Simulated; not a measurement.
## puckered SnSe monolayer: dipole of the cell against applied field, fitted and tested on a withheld row

System: puckered SnSe monolayer, 2 Sn and 2 Se in the cell. Cell as run: a = 4.510, b = 4.263, c = 20.866 Å, angles 90.0, 90.0, 90.0°, 4 atoms. From the study “Puckered SnSe monolayer in a perpendicular field”.

Method: plane-wave DFT, PBE-D3(BJ), built-in PAW; response to a field along the normal, atoms held. Semilocal functionals give gaps that are too small, and excitons are not included. The field series itself is without spin-orbit coupling.

The table, with one value held back:

| applied field (V/Å) | dipole of the cell (e·Å) |
| --- | --- |
| -0.2 | -0.1166 |
| -0.1 | -0.0583 |
| 0 | 0.0000 |
| 0.1 | ? |
| 0.2 | 0.1166 |
| 0.35 | 0.2041 |

What dipole of the cell should the row at applied field = 0.1 V/Å hold? Fit a suitable law to the other rows.

**Law.** In a weak field the induced dipole is proportional to the field, so the points should lie on a straight line whose intercept is the permanent dipole. In symbols, p = c0 + c1 F, with dipole of the cell in e·Å.

**Fit.** Least squares on 5 rows: the means are 0.05 for F and 0.02916 for the value; the sums about the means are Sxx = 0.2 and Sxy = 0.116615. So c1 = Sxy/Sxx = 0.583075 and c0 = 0.02916 − c1 × 0.05 = 6.2500e-6.

| applied field (V/Å) | computed | fit | computed − fit |
| --- | --- | --- | --- |
| -0.2 | -0.1166 | -0.11661 | 0.00001 |
| -0.1 | -0.0583 | -0.05830 | 0.00000 |
| 0 | 0.0000 | 0.00001 | -0.00001 |
| 0.2 | 0.1166 | 0.11662 | -0.00002 |
| 0.35 | 0.2041 | 0.20408 | 0.00002 |

The slope, 0.583 e Å²/V, is the response of the cell; times 14.40 eV Å it is a polarisability volume α of 8.4 Å³. Over the cell's area of 19.23 Å², 4πα/A = 5.49 Å, which in a slab model is d (1 − 1/ε).

**Prediction.** At applied field = 0.1 V/Å the law predicts 0.05831 e·Å. The computed value is 0.0583 e·Å, within one unit of its last digit of the prediction. The row lies between fitted rows, so this is an interpolation. The miss is of the size of the rounding of the printed values.

Measured cost of this study's runs, whether or not they are used above (PBE-D3(BJ), SnSe, 4 atoms, k-mesh 10×10×1, cutoff 420 eV), all on 4 threads of Arm Neoverse V2, shared host:

| run | runs | wall time |
| --- | --- | --- |
| SCF, bands and DOS | 2 | 29 to 30 s each |
| SCF and bands | 4 | 23 to 24 s each |

[Hosts, paths, dates, database ids (printed as entryN), source tags and the programs' standing remarks are cut or masked in the printed files.]

[Maps of the electrostatic potential energy from the program leave out the sawtooth potential of an applied field or a dipole correction, so their vacuum need not be flat; planar profiles and work functions include it.]
